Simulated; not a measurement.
Entries from a set of simulations; values are calculated unless marked as measured.

### Honeycomb AlN monolayer in a perpendicular field

The cell holds 2 atoms: 1 N and 1 Al. Its edges and angles: a = 3.122 Å, b = 3.122 Å, c = 18.000 Å, α = 90.0°, β = 90.0°, γ = 120.0°. Vacuum lies along c.

```xyz
2
Lattice="3.1215 0.0000 0.0000 -1.5608 2.7033 0.0000 0.0000 0.0000 18.0000" Properties=species:S:1:pos:R:3
N     1.5608    0.9011    9.0000
Al    0.0000    1.8022    9.0000
```

- method: plane-wave DFT, PBE-D3(BJ), built-in PAW (and 1 further level or step)
- program: unnamed code
- settings of one run: cutoff 420 eV, 18×18×1 k-mesh, smearing width 0.02585 eV, 1 layers, stack honeycomb AlN monolayer
- cost: 4 runs, 13 s in all on 2 threads of AMD EPYC 9R14 (Zen 4), shared host (the runs of this entry)
- notes: The program’s warnings: xc potential rough in thin density. Semilocal functionals give gaps that are too small, and excitons are not included.
- gap without field: 2.92 eV
- ionisation energy, upper face: 5.32 eV
- electron affinity, upper face: 2.40 eV
- equivalent conductor thickness, atoms held: 2.73 Å

The induced dipole equals that of a perfect conductor 2.73 Å thick, for a flat layer of atoms; an out-of-plane ε follows only once a thickness t is chosen, by 1 − 1/ε = 2.73 Å / t. The gap stays within 0.01 eV of 2.92 eV over the fields run, up to 0.1 V/Å in size.

[Logs are printed without paths, hosts, clocks, repeated set-up lines and the standing remarks that a program may print on its own settings, such as how far it seeks lower states.]

[Hosts, paths, dates, database ids (printed as entryN), source tags and the programs' standing remarks are cut or masked in the printed files.]

[Maps of the electrostatic potential energy from the program leave out the sawtooth potential of an applied field or a dipole correction, so their vacuum need not be flat; planar profiles and work functions include it.]
